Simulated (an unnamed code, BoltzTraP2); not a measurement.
## Carriers in LiTlBr2 (invented, alpha-NaFeO2 type)

Wanted: the gap, valleys, effective masses and constant-relaxation-time transport of LiTlBr2 (invented, alpha-NaFeO2 type).

Main program and level: unnamed code; DFT PBE, scalar-relativistic, plane waves, PAW.

## 1. The structure

It takes space group R-3m (No. 166, trigonal). The conventional cell has a = 4.370 Å, b = 4.370 Å, c = 21.408 Å, α = 90.00°, β = 90.00°, γ = 120.00°. Li has 6 Br at 3.09 Å nearest. Nearest to Tl lie 6 Br at 3.09 Å. Nearest to Br lie 3 Tl at 3.09 Å and 3 Li at 3.09 Å. Farther neighbours and most contacts between anions are not listed.

## 2. A first look on a coarse mesh

A cheap first run: it tells metal from semiconductor and sets the mesh and the occupations of what follows.

Contents of input.yaml:

```yaml
crystal:
  lattice:
    - [2.18496, 1.261487, 7.136049]
    - [-2.18496, 1.261487, 7.136049]
    - [0.0, -2.522974, 7.136049]
  atoms:
    - { symbol: Li, position: [1.0, 0.0, 0.0] }
    - { symbol: Tl, position: [0.5, 0.5, 0.5] }
    - { symbol: Br, position: [0.25, 0.25, 0.25] }
    - { symbol: Br, position: [0.75, 0.75, 0.75] }
kpoints:
  mp_grid: { grid: [6, 6, 6] }
hamiltonian:
  xc: pbe
scf:
  occupations: { method: gaussian, width: 0.1 }
output:
  forces: true
  stress: true
  eigenvalues: true
```

Command:

```bash
$ dft run input.yaml --threads 2 --pin off --max-ram 5120MiB --backend cpu --events-out ev --progress --plain --runs-dir out
```

Numbers of over 12 decimals in the logs are rounded to 6 here.

Output:

```text
basis.fft_grid_basis auto: the FFT boxes are laid along the combinations [[1, 0, -1], [0, 1, -1], [0, 0, 1]] of the cell's own vectors, 4.370, 4.370 and 7.569 Å long. The dense box has 30×30×54 points. Along the cell's own vectors, as sized, it would have 54×54×54, 3.24 times as many. Of the 12 symmetry operations that the crystal satisfies within crystal.symmetry.tolerance (time reversal apart; of a slab, those that [...]
Engine: dft, aarch64-unknown-linux-gnu
Pseudopotentials: kind: paw
Pseudopotential: Li, paw, valence charge 3, recommended cutoff 420 eV (normal), Li.paw
Pseudopotential: Tl, paw, valence charge 13, recommended cutoff 420 eV (normal), Tl.paw
Pseudopotential: Br, paw, valence charge 7, recommended cutoff 420 eV (normal), Br.paw
Functional definition: PBE
  parameter kappa = 0.804
  parameter beta = 0.066725
  exchange = pbe_x(kappa = kappa, mu = beta*pi^2/3)
  correlation = pbe_c(beta = beta)
Crystal: 4 atoms, lattice volume = 118.014 Å³
Basis set: ecut = 420 eV, 2297 PW (Γ), FFT grids on a1−a3, a2−a3, a3, exchange–correlation on 60×60×108 points (8 copies of the dense FFT grid, shifted against one another)
Bands: 19, of which v1, the nominal top of the filled ones, is band 15 counted from 1 (14 counted from 0)
Symmetry: 12 space group operations
Space group: R-3m (ITA 166), of the structure as read, at distance tolerance 4.9e-5 Å
k-points: 32 of 216
Non-local potential: Li, projectors of the file, l = 0: 3, l = 1: 2, l = 2: 1
Non-local potential: Tl, projectors of the file, l = 0: 2, l = 1: 2, l = 2: 2, l = 3: 1
Non-local potential: Br, projectors of the file, l = 0: 2, l = 1: 2, l = 2: 2
PAW form: soft (Blöchl's): semilocal exchange-correlation on the pseudo side does not see the compensation charge
PAW one-centre angular grid: Li, 110 points (default); XC on 64 Gauss nodes
PAW one-centre angular grid: Tl, 590 points (default); XC on 64 Gauss nodes
PAW one-centre angular grid: Br, 110 points (default); XC on 64 Gauss nodes
Initial density: superposition of atomic densities (neutral atoms: chi_scale 0, normalization atom), corrected by the library's trained network
Initial wavefunctions: pseudopotential atomic-orbital guess
Functional: x = pbe(κ = 0.804, μ = 0.219515), c = pbe(β = 0.066725)
SCF iter   1: F=—  HF=-17219.369691 eV  |F-HF|=—  |Δ(HF+E_count)|=         —  Δρ=8.02e-4  dr2=1.41e-3  ethr=1.77e-3  ⟨swp⟩=6.2  Hψ=3026  notcnv=0
preconditioner: auto → Resta (q_TF=auto, 2.171 Å⁻¹)  ε∞=3.4  [insulator: Δε(μ)=2.724 eV  Ē_g=11.612 eV  σ=0.100 eV  W_gap=1.00  n_scr=22 (ndim 8)  ℏωp=18.1 eV  f_vac=0.013  D(μ)=0.00/eV (n_scr^D=0)  ε∞_Penn≈3.4]
SCF iter   2: F=—  HF=-17219.366986 eV  |F-HF|=—  |Δ(HF+E_count)|=   2.71e-3  Δρ=4.42e-4  dr2=3.93e-4  ethr=4.71e-6  ⟨swp⟩=3.1  Hψ=1433  notcnv=0
SCF iter   3: F=—  HF=-17219.366963 eV  |F-HF|=—  |Δ(HF+E_count)|=   2.34e-5  Δρ=1.48e-4  dr2=3.66e-5  ethr=1.31e-6  ⟨swp⟩=2.3  Hψ=1054  notcnv=0
SCF iter   4: F=—  HF=-17219.366946 eV  |F-HF|=—  |Δ(HF+E_count)|=   1.70e-5  Δρ=5.90e-5  dr2=5.72e-6  ethr=1.22e-7  ⟨swp⟩=2.7  Hψ=1054  notcnv=0
SCF iter   5: F=—  HF=-17219.366948 eV  |F-HF|=—  |Δ(HF+E_count)|=   2.62e-6  Δρ=1.40e-5  dr2=2.58e-7  ethr=1.91e-8  ⟨swp⟩=2.0  Hψ=1056  notcnv=0
SCF iter   6: F=-17219.366948 eV  HF=-17219.366948 eV  |F-HF|=2.18e-8  |Δ(HF+E_count)|=   8.64e-9  Δρ=3.47e-6  dr2=2.16e-8  ethr=3.33e-10  ⟨swp⟩=6.3  Hψ=3016  notcnv=0
SCF 1 converged in 6 iterations: F = -17219.366948 eV  dr2 = 2.16e-8
  greatest PAW one-centre occupation: 1.000 electrons in one spin orbital (limit 2), on the Li atom at site 0 (counted from 0), in its partial waves of l = 0
SCF converged after 6 iterations
Free energy (F): -17219.366948 eV
Harris-Foulkes:  -17219.366948 eV  (|F-HF|=2.18e-8)
Internal energy: -17219.366948 eV  (E = F + TS)
E sigma→0 (E₀):  -17219.366948 eV
Fermi energy:    4.793256 eV
--- Per-component energies (eV) ---
  E_band       = -174.188127
  E_kinetic    = 620.820905
  E_local      = -1897.544843  (includes V_loc(G=0)·N_el)
  E_nonlocal   = 425.304019
  E_hartree    = 673.187377
  E_xc         = -771.889511
  E_vxc        = -364.529227  (∫ρ·V_xc dr)
  E_paw        = -14675.897019  (= ΣΔE_a)
  E_vpaw       = -304.618045  (= ΣTr[D̂ρ^β])
  E_aug_tail   = 0.000053  (compensation charges beyond the density's cutoff)
  E_ewald      = -1593.347928
  E_smearing   = -0.000000  (= −TS)
  E_closure    = -0.000000  (closes the sum)
  Σ components = -17219.366948   (vs F -17219.366948, Δ=0.00e0)
--- Forces (eV/Å), atoms counted from 1 ---
  atom   1  Li     0.00000000     0.00000000    -0.00000000
  atom   2  Tl    -0.00000000     0.00000000     0.00000000
  atom   3  Br     0.00000000     0.00000000     1.28402678
  atom   4  Br     0.00000000     0.00000000    -1.28402678
  max |Σ_I F_I| component: 6.66e-16 eV/Å
--- Stress (GPa, compression-positive) ---
        2.300586       0.000000       0.000000
        0.000000       2.300586       0.000000
        0.000000       0.000000       2.355980
  P = ⅓ Tr σ = 2.3191 GPa (23.191 kbar)
--- Band table (eV; the first three rows and the last of 32) ---
  k-point 0: bands = [... 11 lower, 1.8243, 1.9348, 1.9348, 2.3394, 6.4424, 8.5201, 8.6755, 8.6755]
  k-point 1: bands = [... 11 lower, 1.6855, 1.8272, 1.8682, 3.1163, 7.1020, 7.4919, 8.9406, 9.7478]
  k-point 2: bands = [... 11 lower, 1.4291, 1.6384, 1.7446, 3.2735, 7.1858, 8.2638, 9.1820, 9.2624]
  k-point 31: bands = [... 11 lower, 1.7528, 2.0010, 2.0010, 3.3863, 6.1543, 9.0467, 9.0467, 9.1907]
```

Elapsed: 2.1 s, on 2 threads of Arm Neoverse V2, shared host; peak memory 0.38 GiB.

Reading the cycles: dr2 is the Hartree energy of the density residual (eV), the measure of convergence; HF is the Harris–Foulkes estimate of the energy, which meets the free energy F at convergence.

This step gave:

| Property | Result |
| --- | --- |
| free energy | -17219.3669 eV |
| pressure | 2.319 GPa |
| energy per atom | -4304.8417 eV |
| volume per atom | 29.50 Å³ |
| VBM k | 0, 0.1667, -0.1667 |
| CBM k | -0.5, -0.5, -0.5 |
| gap on the ground-state mesh | 2.729 eV |
| direct gap on the ground-state mesh | 2.768 eV |

Force by atom:

```tsv
atom	x (eV/Å)	y (eV/Å)	z (eV/Å)	size
Li1	0.00	0.00	0.00	0.00
Tl2	0.00	0.00	0.00	0.00
Br3	0.00	0.00	1.28	1.28
Br4	0.00	0.00	-1.28	1.28
```

The cell starts compressed (2.3 GPa), and the mesh shows a gap of 2.73 eV.

## 3. Rough relaxation

The start is far from rest, so a rough relaxation on the coarse mesh comes first.

Edit input.yaml of step 2 so:

```diff
@@ -20 +20,6 @@
   eigenvalues: true
+relax:
+  adjacent_minimum: "off"
+  f_tol: 0.05
+  max_steps: 80
+  cell: { stress_tol: 0.5 }
```

Output:

```text
[...]
Crystal: 4 atoms, lattice volume = 118.014 Å³
Basis set: ecut = 420 eV, 2297 PW (Γ), FFT grids on a1−a3, a2−a3, a3, exchange–correlation on 60×60×108 points (8 copies of the dense FFT grid, shifted against one another)
Bands: 19, of which v1, the nominal top of the filled ones, is band 15 counted from 1 (14 counted from 0)
Symmetry: 12 space group operations
[...]
k-points: 32 of 216
[...]
SCF iter   1: F=—  HF=-17219.369691 eV  |F-HF|=—  |Δ(HF+E_count)|=         —  Δρ=8.02e-4  dr2=1.41e-3  ethr=1.77e-3  ⟨swp⟩=6.2  Hψ=3026  notcnv=0
[...]
SCF iter   6: F=-17219.366948 eV  HF=-17219.366948 eV  |F-HF|=2.19e-8  |Δ(HF+E_count)|=   8.59e-9  Δρ=3.47e-6  dr2=2.16e-8  ethr=3.33e-10  ⟨swp⟩=6.3  Hψ=3016  notcnv=0
SCF 1 converged in 6 iterations: F = -17219.366948 eV  dr2 = 2.16e-8
[...]
relax step   1: F+E_penalty+E_count = -17219.36694838 eV  Δ(F+E_penalty+E_count) = +0.000e0 eV  max|allowed force component| = 1.284e0 eV/Å  Δτ_max = 0.0000 Å  P = +2.319 GPa  Ω = 118.014 Å³  (6 SCF iters, dr2 threshold 1.00e-7 eV, accepted)
Crystal: 4 atoms, lattice volume = 120.556 Å³
Basis set: ecut = 420 eV, 2413 PW (Γ), FFT grids on a1−a3, a2−a3, a3, exchange–correlation on 60×60×108 points (8 copies of the dense FFT grid, shifted against one another)
[...]
iter 1 solved again at ethr=5.76e-5 eV; its pass at ethr=3.10e-3 eV (dr2=1.73e-2 eV) is discarded
[...]
SCF iter   6: F=-17219.742640 eV  HF=-17219.742640 eV  |F-HF|=1.93e-8  |Δ(HF+E_count)|=   3.46e-7  Δρ=3.41e-6  dr2=2.12e-8  ethr=1.33e-9  ⟨swp⟩=6.5  Hψ=2963  notcnv=0
SCF 2 converged in 6 iterations: F = -17219.742640 eV  dr2 = 2.12e-8
relax step   2: F+E_penalty+E_count = -17219.74264047 eV  Δ(F+E_penalty+E_count) = -3.757e-1 eV  max|allowed force component| = 5.565e-1 eV/Å  Δτ_max = 0.1950 Å  P = +0.265 GPa  Ω = 120.556 Å³  energy of the carried Pulay correction = -2.681e-4 eV  (6 SCF iters, dr2 threshold 4.00e-7 eV, accepted)
Crystal: 4 atoms, lattice volume = 117.888 Å³
Basis set: ecut = 420 eV, 2299 PW (Γ), FFT grids on a1−a3, a2−a3, a3, exchange–correlation on 60×60×108 points (8 copies of the dense FFT grid, shifted against one another)
[...]
SCF iter   6: F=-17219.859511 eV  HF=-17219.859511 eV  |F-HF|=2.87e-8  |Δ(HF+E_count)|=   3.86e-7  Δρ=4.12e-6  dr2=2.12e-8  ethr=1.33e-9  ⟨swp⟩=7.0  Hψ=3103  notcnv=0
SCF 3 converged in 6 iterations: F = -17219.859511 eV  dr2 = 2.12e-8
relax step   3: F+E_penalty+E_count = -17219.85951115 eV  Δ(F+E_penalty+E_count) = -1.169e-1 eV  max|allowed force component| = 6.009e-2 eV/Å  Δτ_max = 0.1885 Å  P = -0.194 GPa  Ω = 117.888 Å³  energy of the carried Pulay correction = +1.359e-5 eV  (6 SCF iters, dr2 threshold 4.00e-7 eV, accepted)
[...]
relax step   4: F+E_penalty+E_count = -17219.86553933 eV  Δ(F+E_penalty+E_count) = -6.028e-3 eV  max|allowed force component| = 3.761e-2 eV/Å  Δτ_max = 0.0058 Å  P = -0.183 GPa  Ω = 117.525 Å³  energy of the carried Pulay correction = +5.278e-5 eV  (4 SCF iters, dr2 threshold 2.26e-7 eV, accepted)
[...]
SCF iter   1: F=—  HF=-17219.865365 eV  |F-HF|=—  |Δ(HF+E_count)|=         —  Δρ=5.07e-5  dr2=3.49e-7  ethr=6.24e-7  ⟨swp⟩=3.3  Hψ=4887  notcnv=0
eigensolver tolerance schedule: the retry pair's looser diagonalisation over-reported the residual by 535.14 of it (diagonalisation noise at 0.12 of the residual, at the tolerance the schedule requests for it); recorded, not acted on — ethr = c·dr2/N_el stays at c = 1.0e-1
[...]
SCF iter   2: F=—  HF=-17219.865439 eV  |F-HF|=—  |Δ(HF+E_count)|=   7.40e-5  Δρ=2.60e-5  dr2=1.11e-7  ethr=1.16e-9  ⟨swp⟩=3.0  Hψ=1251  notcnv=0
[...]
SCF iter   4: F=-17219.865457 eV  HF=-17219.865457 eV  |F-HF|=2.70e-8  |Δ(HF+E_count)|=   2.00e-8  Δρ=1.20e-6  dr2=1.45e-9  ethr=1.33e-11  ⟨swp⟩=6.8  Hψ=2779  notcnv=0
SCF 5 converged in 4 iterations: F = -17219.865457 eV  dr2 = 1.45e-9
relax step   5: F+E_penalty+E_count = -17219.86545712 eV  Δ(F+E_penalty+E_count) = +8.221e-5 eV  max|allowed force component| = 3.761e-2 eV/Å  Δτ_max = 0.0000 Å  P = -0.185 GPa  Ω = 117.525 Å³  stress off target by 3.45e-1 GPa  SCF on the basis re-selected at this cell (its energy is not comparable with the rows above)  (4 SCF iters)
basis re-selected at this cell: Δ(F+E_penalty+E_count) = +8.221e-5 eV, ΔP = -0.003 GPa vs the last step (what re-selecting the basis moved, of the pressure what is left beyond the Pulay correction that the steps carried, after the strain that the cell walked since its last selection, with what the two solves' SCF thresholds leave and, on support functions, any second-order correction that the steps lacked; it is no m [...]
SCF converged after 4 iterations
Free energy (F): -17219.865457 eV
[...]
Internal energy: -17219.865457 eV  (E = F + TS)
E sigma→0 (E₀):  -17219.865457 eV
Fermi energy:    4.505728 eV
[...]
--- Forces (eV/Å), atoms counted from 1 ---
  atom   1  Li     0.00000000    -0.00000000    -0.00000000
  atom   2  Tl     0.00000000     0.00000000     0.00000000
  atom   3  Br     0.00000000     0.00000000    -0.03761443
  atom   4  Br    -0.00000000    -0.00000000     0.03761443
  max |Σ_I F_I| component: 1.33e-31 eV/Å
--- Stress (GPa, compression-positive) ---
       -0.345475       0.000000       0.000000
        0.000000      -0.345475      -0.000000
        0.000000      -0.000000       0.134552
  P = ⅓ Tr σ = -0.1855 GPa (-1.855 kbar)
--- Band table (eV; the first three rows and the last of 32) ---
  k-point 0: bands = [... 11 lower, 2.0170, 2.0170, 2.1676, 2.1676, 6.8669, 8.8807, 8.8807, 9.0287]
  k-point 1: bands = [... 11 lower, 1.8601, 2.1123, 2.1228, 2.6652, 7.3226, 7.6609, 8.8770, 9.7998]
  k-point 2: bands = [... 11 lower, 1.6249, 1.8668, 1.9785, 2.6816, 6.6859, 7.5726, 8.6763, 9.5341]
  k-point 31: bands = [... 11 lower, 1.9520, 2.2313, 2.2313, 3.3572, 6.2747, 8.7188, 9.2188, 9.2188]
--- Relaxed structure (4 steps of the walk, 4 accepted, 1 SCFs on fresh bases) ---
  F+E_penalty+E_count = -17219.86545712 eV   max|allowed force component| = 3.761e-2 eV/Å   (the final SCF, on the basis selected at the relaxed cell)
  cell:  # Å, volume = 117.5248 Å³
    - [2.143462, 1.237528, 7.384269]
    - [-2.143462, 1.237528, 7.384269]
    - [0, -2.475057, 7.384269]
  atoms:
    - { symbol: Li, position: [1.0, 0.0, 5.551115123125783e-17] }
    - { symbol: Tl, position: [0.500000, 0.500000, 0.500000] }
    - { symbol: Br, position: [0.267644, 0.267644, 0.267644] }
    - { symbol: Br, position: [0.732356, 0.732356, 0.732356] }
```

It took 9 s on 2 threads; peak memory 0.4 GiB.

The steps of the relaxation:

```tsv
step	energy less that of the first step (eV)	largest force component (eV/Å)	pressure (GPa)	volume (Å³)
1	0.0000	1.2840	2.32	118.01
2	-0.3757	0.5565	0.26	120.56
3	-0.4926	0.0601	-0.19	117.89
4	-0.4986	0.0376	-0.18	117.52
5*	-0.4985	0.0376	-0.19	117.52
```

Relaxation steps marked * repeat the geometry before them on a plane-wave basis chosen anew for their cell, so energy and pressure can jump there.

The run keeps the 12 symmetry operations that it works with, so distortions that break them were not tested.

```tsv
conventional cell, symmetrised	before	after	change
a (Å)	4.370	4.287	-1.9 %
b (Å)	4.370	4.287	-1.9 %
c (Å)	21.408	22.153	+3.5 %
volume (Å³/atom)	29.50	29.38	-0.4 %
```

The atoms that moved most (Å, as changes of fractional coordinates times the final cell):

```tsv
atom	dx	dy	dz	length
Br3	0.000	0.000	0.391	0.391
Br4	0.000	0.000	-0.391	0.391
```

Final coordinates:

```xyz
4
Lattice="2.1435 1.2375 7.3843 -2.1435 1.2375 7.3843 0.0000 -2.4751 7.3843" Properties=species:S:1:pos:R:3 pbc="T T T"
Li    2.1435    1.2375    7.3843
Tl    0.0000    0.0000   11.0764
Br    0.0000    0.0000    5.9291
Br    0.0000    0.0000   16.2237
```

Numbers from this step:

```yaml
free_energy: -17219.8655 eV
pressure: -0.1855 GPa
energy_per_atom: -4304.9664 eV
volume_per_atom: 29.38 Å³
vbm_k: -0.5, -0.5, -0.5
cbm_k: 0, -0.5, -0.5
gap_on_the_ground_state_mesh: 2.302 eV
direct_gap_on_the_ground_state_mesh: 2.918 eV
```

The relaxation ends with a largest force component of 0.038 eV/Å and a pressure of -0.19 GPa.

(Continued in part 2 of 3.)

[Launcher and loader lines and one remark on files are left out of these logs.]

[Logs are printed without paths, hosts, clocks, repeated set-up lines and the standing remarks that a program may print on its own settings, such as how far it seeks lower states.]

[Hosts, paths, dates, database ids (printed as entryN), source tags and the programs' standing remarks are cut or masked in the printed files.]
